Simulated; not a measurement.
Records of electronic-structure calculations.

## Lattice dynamics of Al(111) slab, 5 layers

The cell holds 5 atoms: 5 Al. Its edges and angles: a = 2.762 Å, b = 2.762 Å, c = 42.460 Å, α = 90.0°, β = 90.0°, γ = 120.0°. Vacuum lies along c.

```xyz
5
Lattice="2.7621 0.0000 0.0000 -1.3811 2.3921 0.0000 0.0000 0.0000 42.4600" Properties=species:S:1:pos:R:3
Al    0.0000    0.0000    6.4383
Al    0.0000    1.5947    8.8128
Al    1.3811    0.7974   11.1650
Al    0.0000    0.0000   13.5172
Al    0.0000    1.5947   15.8917
```

```yaml
method: DFT LDA, scalar-relativistic, plane waves, PAW; PAW set soft_1
program: unnamed code
settings_of_one_run: cutoff 420 eV, 18×18×1 k-mesh, 6×6×1 q-mesh, Methfessel-Paxton occupations, smearing width 0.2 eV, PAW set soft 1
cost: 2 runs, 24 min in all on 4 threads of Arm Neoverse V1, shared host (the runs of this entry)
notes: Values taken over the cell’s volume include its vacuum. The program’s warnings: symmetry narrowed by fft grid and vibrations at or below zero. With no gap, or one that is small against the smearing, the frequencies hang on the k mesh and the smearing, most of all near Kohn anomalies. In a sheet or slab the interpolated bending branch near Γ is rough, since the rotational sum rule isn’t imposed. The PAW files were made for PBE and serve the other functionals too. The starting cell was built on a prototype and not taken from a measurement. These are harmonic frequencies at zero temperature: anharmonic shifts, linewidths and thermal expansion are left out.
space_group_within_0p01_a: P-3m1
area_per_atom: 1.32 Å²
electronic_character: no gap on this mesh
highest_optical_mode_at_the_zone_centre_no_lo_to_term: 303 cm⁻¹
lowest_optical_zone_centre_mode: 42.2 cm⁻¹
lowest_mode_on_the_q_mesh_acoustic_modes_at_gamma_apart: 42.3 cm⁻¹
highest_frequency_on_the_path_or_at_a_solved_wavevector: 346 cm⁻¹
imaginary_modes_on_the_6x6x1_q_mesh: none
```

No mode is imaginary at the 7 irreducible wavevectors solved, but between them the interpolated path dips to 13.9i cm⁻¹, so stability is not settled. The optical modes at Γ span 42 to 303 cm⁻¹.

[Logs are printed without paths, hosts, clocks, repeated set-up lines and the standing remarks that a program may print on its own settings, such as how far it seeks lower states.]

[Hosts, paths, dates, database ids (printed as entryN), source tags and the programs' standing remarks are cut or masked in the printed files.]
